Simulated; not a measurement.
# Ab initio melt-quench of GaGeTe5 (119 atoms), part 5 of 5

Aim: cool GaGeTe5 (119 atoms) from the melt with forces from DFT, and see what structure freezes in.

Kohn-Sham DFT, PBE+D3(BJ), PAW (set soft_2, large core), plane waves.

The cell: 17 Ga, 17 Ge and 85 Te. The Brillouin zone is sampled at Γ only, in a cell whose shortest periodic width is 16 Å. No spin–orbit coupling is included.

So far, density (g/cm³): step 5 (structure statistics late in the run) 5.55; step 8 (structure statistics late in the run) 5.55; step 10 (distances and neighbours after relaxation) 5.71.

## Step 11: Single point of the relaxed cell

The electronic structure is read at the final geometry, in a run of its own.

Contents of input.yaml:

```yaml
crystal:
  lattice:
    - [15.91992, -0.1542, -0.16301]
    - [-0.1542, 15.72407, 0.16473]
    - [-0.16301, 0.16473, 15.42254]
  atoms:
    - { symbol: Ga, position: [0.77421, 0.31711, 0.85485] }
    - { symbol: Ga, position: [0.86467, 0.27639, 0.06065] }
    - { symbol: Ga, position: [0.05502, 0.64833, 0.4794] }
    - { symbol: Ga, position: [0.44565, 0.17792, 0.95596] }
    - { symbol: Ga, position: [0.26978, 0.09378, 0.43053] }
    - { symbol: Ga, position: [0.28157, 0.78694, 0.14372] }
    - { symbol: Ga, position: [0.4395, 0.69982, 0.33954] }
    - { symbol: Ga, position: [0.08455, 0.46002, 0.27961] }
    - { symbol: Ga, position: [0.90391, 0.52679, 0.94502] }
    - { symbol: Ga, position: [0.65201, 0.42541, 0.50357] }
    - { symbol: Ga, position: [0.01859, 0.41086, 0.52067] }
    - { symbol: Ga, position: [0.77257, 0.74325, 0.74111] }
    - { symbol: Ga, position: [0.95464, 0.58599, 0.68966] }
    - { symbol: Ga, position: [0.61252, 0.79246, 0.55471] }
    - { symbol: Ga, position: [0.7849, 0.14525, 0.02396] }
    - { symbol: Ga, position: [0.5765, 0.26382, 0.98892] }
    - { symbol: Ga, position: [0.31474, 0.38147, 0.29565] }
    - { symbol: Ge, position: [0.48869, 0.55685, 0.38494] }
    - { symbol: Ge, position: [0.74285, 0.22812, 0.58465] }
    - { symbol: Ge, position: [0.32996, 0.37977, 0.67612] }
    - { symbol: Ge, position: [0.53094, 0.56104, 0.6626] }
    - { symbol: Ge, position: [0.46347, 0.94546, 0.09847] }
    - { symbol: Ge, position: [0.74515, 0.92686, 0.20282] }
    - { symbol: Ge, position: [0.79954, 0.04821, 0.40842] }
    - { symbol: Ge, position: [0.33102, 0.89822, 0.32263] }
    - { symbol: Ge, position: [0.59108, 0.56704, 0.50708] }
    - { symbol: Ge, position: [0.09115, 0.97517, 0.92766] }
    - { symbol: Ge, position: [0.88122, 0.07521, 0.80897] }
    - { symbol: Ge, position: [0.5923, 0.24556, 0.70299] }
    - { symbol: Ge, position: [0.695, 0.43202, 0.23494] }
    - { symbol: Ge, position: [0.31371, 0.73701, 0.53607] }
    - { symbol: Ge, position: [0.97221, 0.89109, 0.39324] }
    - { symbol: Ge, position: [0.17718, 0.51284, 0.79027] }
    - { symbol: Ge, position: [0.21833, 0.16839, 0.16289] }
    - { symbol: Te, position: [0.6044, 0.71414, 0.71069] }
    - { symbol: Te, position: [0.00735, 0.16209, 0.40805] }
    - { symbol: Te, position: [0.56533, 0.09489, 0.51321] }
    - { symbol: Te, position: [0.58799, 0.98228, 0.74287] }
    - { symbol: Te, position: [0.18948, 0.95168, 0.69188] }
    - { symbol: Te, position: [0.88752, 0.01398, 0.99434] }
    - { symbol: Te, position: [0.92467, 0.25344, 0.81473] }
    - { symbol: Te, position: [0.56989, 0.42949, 0.94128] }
    - { symbol: Te, position: [0.89508, 0.61994, 0.52797] }
    - { symbol: Te, position: [0.21891, 0.23911, 0.32986] }
    - { symbol: Te, position: [0.22359, 0.47927, 0.18817] }
    - { symbol: Te, position: [0.51624, 0.35555, 0.58538] }
    - { symbol: Te, position: [0.00572, 0.81702, 0.85284] }
    - { symbol: Te, position: [0.88077, 0.69281, 0.29218] }
    - { symbol: Te, position: [0.4052, 0.37886, 0.04836] }
    - { symbol: Te, position: [0.68045, 0.94548, 0.59264] }
    - { symbol: Te, position: [0.71253, 0.77769, 0.10348] }
    - { symbol: Te, position: [0.27894, 0.78563, 0.88758] }
    - { symbol: Te, position: [0.28515, 0.5956, 0.91433] }
    - { symbol: Te, position: [0.43569, 0.23821, 0.78524] }
    - { symbol: Te, position: [0.05725, 0.74766, 0.33995] }
    - { symbol: Te, position: [0.07223, 0.25439, 0.56321] }
    - { symbol: Te, position: [0.96549, 0.91169, 0.69976] }
    - { symbol: Te, position: [0.38975, 0.14497, 0.17275] }
    - { symbol: Te, position: [0.14214, 0.78794, 0.05208] }
    - { symbol: Te, position: [0.89918, 0.09337, 0.25904] }
    - { symbol: Te, position: [0.25267, 0.52912, 0.62913] }
    - { symbol: Te, position: [0.58831, 0.91184, 0.28178] }
    - { symbol: Te, position: [0.94133, 0.63291, 0.07233] }
    - { symbol: Te, position: [0.03997, 0.2927, 0.26183] }
    - { symbol: Te, position: [0.25716, 0.13469, 0.59703] }
    - { symbol: Te, position: [0.53433, 0.73576, 0.20252] }
    - { symbol: Te, position: [0.23032, 0.32017, 0.06405] }
    - { symbol: Te, position: [0.42485, 0.77238, 0.05531] }
    - { symbol: Te, position: [0.01815, 0.27574, 0.99223] }
    - { symbol: Te, position: [0.96357, 0.01311, 0.52158] }
    - { symbol: Te, position: [0.65483, 0.08889, 0.11805] }
    - { symbol: Te, position: [0.45515, 0.32228, 0.22857] }
    - { symbol: Te, position: [0.85723, 0.79663, 0.60064] }
    - { symbol: Te, position: [0.02125, 0.43685, 0.68694] }
    - { symbol: Te, position: [0.362, 0.46254, 0.43709] }
    - { symbol: Te, position: [0.7831, 0.40244, 0.6115] }
    - { symbol: Te, position: [0.41787, 0.83147, 0.77576] }
    - { symbol: Te, position: [0.63791, 0.08302, 0.3395] }
    [... 35 atom lines left out ...]
    - { symbol: Te, position: [0.39875, 0.4116, 0.85995] }
    - { symbol: Te, position: [0.78631, 0.41427, 0.99467] }
    - { symbol: Te, position: [0.01799, 0.96543, 0.24597] }
    - { symbol: Te, position: [0.08867, 0.67795, 0.76009] }
    - { symbol: Te, position: [0.2499, 0.30674, 0.53581] }
    - { symbol: Te, position: [0.45849, 0.23704, 0.45992] }
kpoints:
  mp_grid: { grid: [1, 1, 1] }
hamiltonian:
  xc: pbe
  pseudopotentials: { kind: paw, core: large }
  dispersion: d3bj
scf:
  occupations: { method: fermi_dirac, width: 0.05 }
output:
  forces: true
  stress: true
  populations: true
  dos:
    method: { smearing: { sigma: 0.1 } }
    de: 0.1
    projected: { site_lists: { Ga: [Ga], Ge: [Ge], Te: [Te] } }
  eigenvalues: true
  write_density: true
  write_potential: true
  volumetric_format: npy
  elf: true
```

On the command line:

```bash
dft run input.yaml --threads 32 --pin off --max-ram 143360MiB --backend cuda --events-out ev --progress --plain --runs-dir out
```

Numbers of over 12 decimals in the logs are rounded to 6 here.

The program printed:

```text
[...]
GPU FFT provider: cuFFT
GPU libraries: cuBLAS 13.8.1, cuFFT 12.4.0, cuSOLVER 12.3.2
[...]
Crystal: 119 atoms, lattice volume = 3859.454 Å³
Basis set: ecut = 420 eV, 75447 PW (Γ), exchange–correlation on 216×216×216 points (8 copies of the dense FFT grid, shifted against one another)
Bands: 604, of which v1, the nominal top of the filled ones, is band 485 counted from 1 (484 counted from 0)
Symmetry: 1 space group operations
[...]
k-points: 1
[...]
GPU buffer pool allocated for 1259712 grid points (all kernels)
[...]
SCF iter   1: F=—  HF=-557711.418107 eV  |F-HF|=—  |Δ(HF+E_count)|=         —  Δρ=2.16e-2  dr2=8.99e1  ethr=3.10e-3  ⟨swp⟩=7.0  Hψ=2616  notcnv=0
[...]
SCF iter  11: F=-557699.346900 eV  HF=-557699.346900 eV  |F-HF|=1.40e-8  |Δ(HF+E_count)|=   9.79e-8  Δρ=7.26e-7  dr2=4.13e-8  ethr=1.03e-11  ⟨swp⟩=19.0  Hψ=5247  notcnv=0
[...]
SCF 1 converged in 11 iterations: F = -557699.346900 eV  dr2 = 4.13e-8
[...]
WARN: The input density's exchange-correlation potential varies sharply where the density is thin. Do not read a vacuum level from v_tot or v_xc, or from such a field of the output density. On a cell that repeats whose density bears no net charge and no dipole along the vacuum's axis use v_es (v_loc + v_h of the components); [...]
SCF converged after 11 iterations
Free energy (F): -557699.346900 eV
[...]
Internal energy: -557699.215918 eV  (E = F + TS)
E sigma→0 (E₀):  -557699.281409 eV
Entropy (-TS):   -0.130982 eV (-1.101 meV/atom)
Fermi energy:    5.724872 eV
[...]
--- Forces (eV/Å), atoms counted from 1 ---
[... 119 lines of forces left out ...]
  max |Σ_I F_I| component: 1.33e-5 eV/Å
--- Stress (GPa, compression-positive) ---
        0.000967      -0.005957       0.002480
       -0.005957       0.000285      -0.011240
        0.002480      -0.011240       0.007922
  P = ⅓ Tr σ = 0.0031 GPa (0.031 kbar)
--- Band table (eV) ---
[... left out ...]
--- Löwdin populations: 119 sites ---
  site symbol       q [e]
[... 119 lines, one an atom, left out ...]
  spilling = 0.005014 (of n_electrons = 969.000000)
```

It took 3.8 s on 1 × NVIDIA GB200 with 32 threads of Arm Neoverse V2, shared host; peak memory 1.9 GiB; 13 s of CPU time.

That memory is the host's; the program planned up to 9.1 GiB on the GPU.

The program notes that the exchange-correlation potential is rough where the density is thin.

Numbers from this run:

```
free energy                             : -557699.3469 eV
free energy per atom                    : -4686.5491 eV/atom
SCF cycles                              : 11
pressure                                : 0.003058 GPa
r.m.s. force component                  : 0.01042 eV/Å
longest force                           : 0.04573 eV/Å
Fermi energy                            : 5.725 eV
levels partly filled by over 2 per cent : 3
spilling of the projection              : 0.005014
```

Löwdin charges by element (they lack the spilled electrons, 0.041 e an atom on average):

```csv
element,coordination,atoms,mean charge (e),spread,least,most
Ga,all,17,-0.168,0.0238,-0.204,-0.121
Ge,all,17,-0.0642,0.0355,-0.126,0.0238
Te,all,85,0.103,0.0841,-0.132,0.306
```

Density of states as counts of states in windows of 1 eV (from the Fermi level), total and some projections:

```csv
from (eV),to (eV),total,Te p,Ge p,Te s,Ga p,Ge s
-14,-13,6.0,0.4,0.1,5.0,0.1,0.2
-13,-12,40.4,3.2,1.3,31.5,1.7,1.4
-12,-11,54.0,3.8,1.6,41.6,3.3,1.7
-11,-10,51.3,3.4,1.4,41.8,2.3,1.2
-10,-9,20.3,1.5,0.5,16.1,0.5,1.4
-9,-8,5.7,1.2,0.2,0.8,0.1,3.3
-8,-7,25.4,5.8,0.4,4.1,0.3,13.8
-7,-6,21.1,8.1,0.4,2.3,0.7,0.9
-6,-5,18.4,10.4,0.9,1.6,0.7,0.5
-5,-4,66.6,54.7,4.6,2.2,3.3,0.6
-4,-3,73.6,56.1,7.1,2.6,5.7,0.8
-3,-2,91.3,69.7,8.9,3.0,6.8,1.2
-2,-1,89.6,71.1,7.2,3.0,4.5,1.6
-1,0,65.6,53.6,4.0,2.1,2.2,1.9
0,1,35.9,26.6,2.7,1.5,1.4,0.6
1,2,77.5,51.3,9.6,2.3,3.8,0.9
```

Between -25 and -14 eV lie 340 more states.

Not all projections were asked for or kept, so they needn't add up to the total.

The levels nearest the highest filled one (over half full), pooled over k-points and spins:

```csv
level less the highest filled one (eV),occupation
-0.280,2.00
-0.227,1.99
-0.209,1.98
-0.160,1.95
-0.114,1.87
0,1.18
0.214,0.039
0.297,0.008
0.399,0.001
0.509,0
0.588,0
0.632,0
```

Mean Löwdin charges: Ga -0.17, Ge -0.06, Te +0.10 e (they miss 0.50 % of the electrons, so they add up to more than the cell's charge). Charges this small depend on the projection, at times even in sign. Within 0.4 eV of the Fermi level the largest share is Te p (82 % of the projected weight).

Local excerpt of 13 atoms (numbers count through the whole input) about Ga6, one of the 17 Ga atoms; x, y, z are measured from there.

```csv
atom,x,y,z,distance (Å),Löwdin charge (e)
Ga6,0.00,0.00,0.00,0.00,-0.12
Te59,-2.20,0.02,-1.39,2.61,0.01
Te93,-0.08,-1.14,2.40,2.65,0.12
Te84,-0.17,2.64,0.27,2.66,-0.02
Te68,2.30,-0.27,-1.39,2.70,0.19
Ge25,0.74,1.77,2.77,3.37,-0.02
Ge22,2.88,2.46,-0.70,3.85,-0.03
Te52,0.00,-0.06,-3.95,3.95,0.11
Ga7,2.50,-1.36,2.98,4.12,-0.15
Te66,4.02,-0.83,0.86,4.20,0.10
Te98,-2.60,-2.70,-2.24,4.36,0.11
Te53,0.12,-3.05,-3.57,4.70,-0.10
Te55,-3.60,-0.55,3.06,4.75,0.10
```

## Step 12: What came out

```json
{
 "mean temperature, second half (liquid at 1050 K)": "1029 K",
 "temperature swing, second half (liquid at 1050 K)": "90.2 K",
 "mean pressure, second half (liquid at 1050 K)": "-0.051 GPa",
 "slope of the conserved energy against time, by least squares (liquid at 1050 K)": "-0.0114 meV/atom/ps",
 "mean temperature, second half (held at 300 K)": "296.2 K",
 "temperature swing, second half (held at 300 K)": "17.38 K",
 "slope of the conserved energy against time, by least squares (held at 300 K)": "-0.0087 meV/atom/ps",
 "energy change in the relaxation (cell and atoms relaxed)": "-39.84 meV/atom",
 "r.m.s. displacement (cell and atoms relaxed)": "0.296 Å",
 "largest displacement (cell and atoms relaxed)": "0.754 Å",
 "free energy per atom": "-4686.5491 eV/atom",
 "density": "5.708 g/cm³",
 "pressure": "0.003058 GPa",
 "r.m.s. force component": "0.01042 eV/Å",
 "wall time of the 7 DFT runs": "31 min"
}
```

In words: Melting at 1400 K: by the end of the lags followed (0.53 ps), the least mobile element has a mean square displacement of 1.3 Å², too little over such short lags to show that the memory of the start is lost. Liquid at 1050 K: by the end of the lags followed (0.58 ps), the least mobile element has a mean square displacement of 2.1 Å², too little over such short lags to show that the memory of the start is lost. Liquid at 1050 K: the slope of the later half of the mean square displacement gives diffusion coefficients of about 9.5e-5 cm²/s (Ga); over so short a run these are rough. Quench from 1050 to 300 K: the potential energy falls by 134 meV/atom from the first block (1054 K) to the last (328 K); harmonic vibrations alone would give 94 meV/atom, and the rest comes from structural change and anharmonicity. Cell and atoms relaxed: the relaxation changed the energy by -39.8 meV/atom, and atoms moved by 0.30 Å r.m.s., 0.75 Å at most. Levels near the Fermi energy are neither full nor empty under the smearing, so no gap is quoted.

Caveats: The cell was cooled in DFT dynamics at 202 K/ps, far faster than any laboratory quench, so it likely holds more defects and strain than a real glass. The program warns that the dispersion model switches its C6 values near this geometry, which can put artefacts into forces and pressure. The relaxed geometry lies near a switch of the dispersion model's C6 values, so it may be an artefact of their interpolation.

Calculation beside experiment:

```csv
quantity,measured,this cell,difference,method of the measurement
"nearest Ge–Te distance, glass",2.6 Å,2.82 Å,+8.5 %,"diffraction + EXAFS, RMC refinement"
"nearest Ga–Te distance, glass",2.625 Å,2.68 Å,+2.1 %,"diffraction + EXAFS, RMC refinement"
"nearest Te–Te distance, glass",2.77 Å,2.96 Å,+6.9 %,ND+XRD+EXAFS with RMC
```

The cell differs from the measured distances by up to 8.5 %. Distances of this cell are positions of the first main peak of g(r), or bond means where the peak is narrow; means over all bonds within a cutoff lie farther out for broad shells. The structures come from short DFT dynamics in a small cell, at a density set beforehand until any relaxation of the cell.

[Logs are printed without paths, hosts, clocks, repeated set-up lines and the standing remarks that a program may print on its own settings, such as how far it seeks lower states.]

[Hosts, paths, dates, database ids (printed as entryN), source tags and the programs' standing remarks are cut or masked in the printed files.]
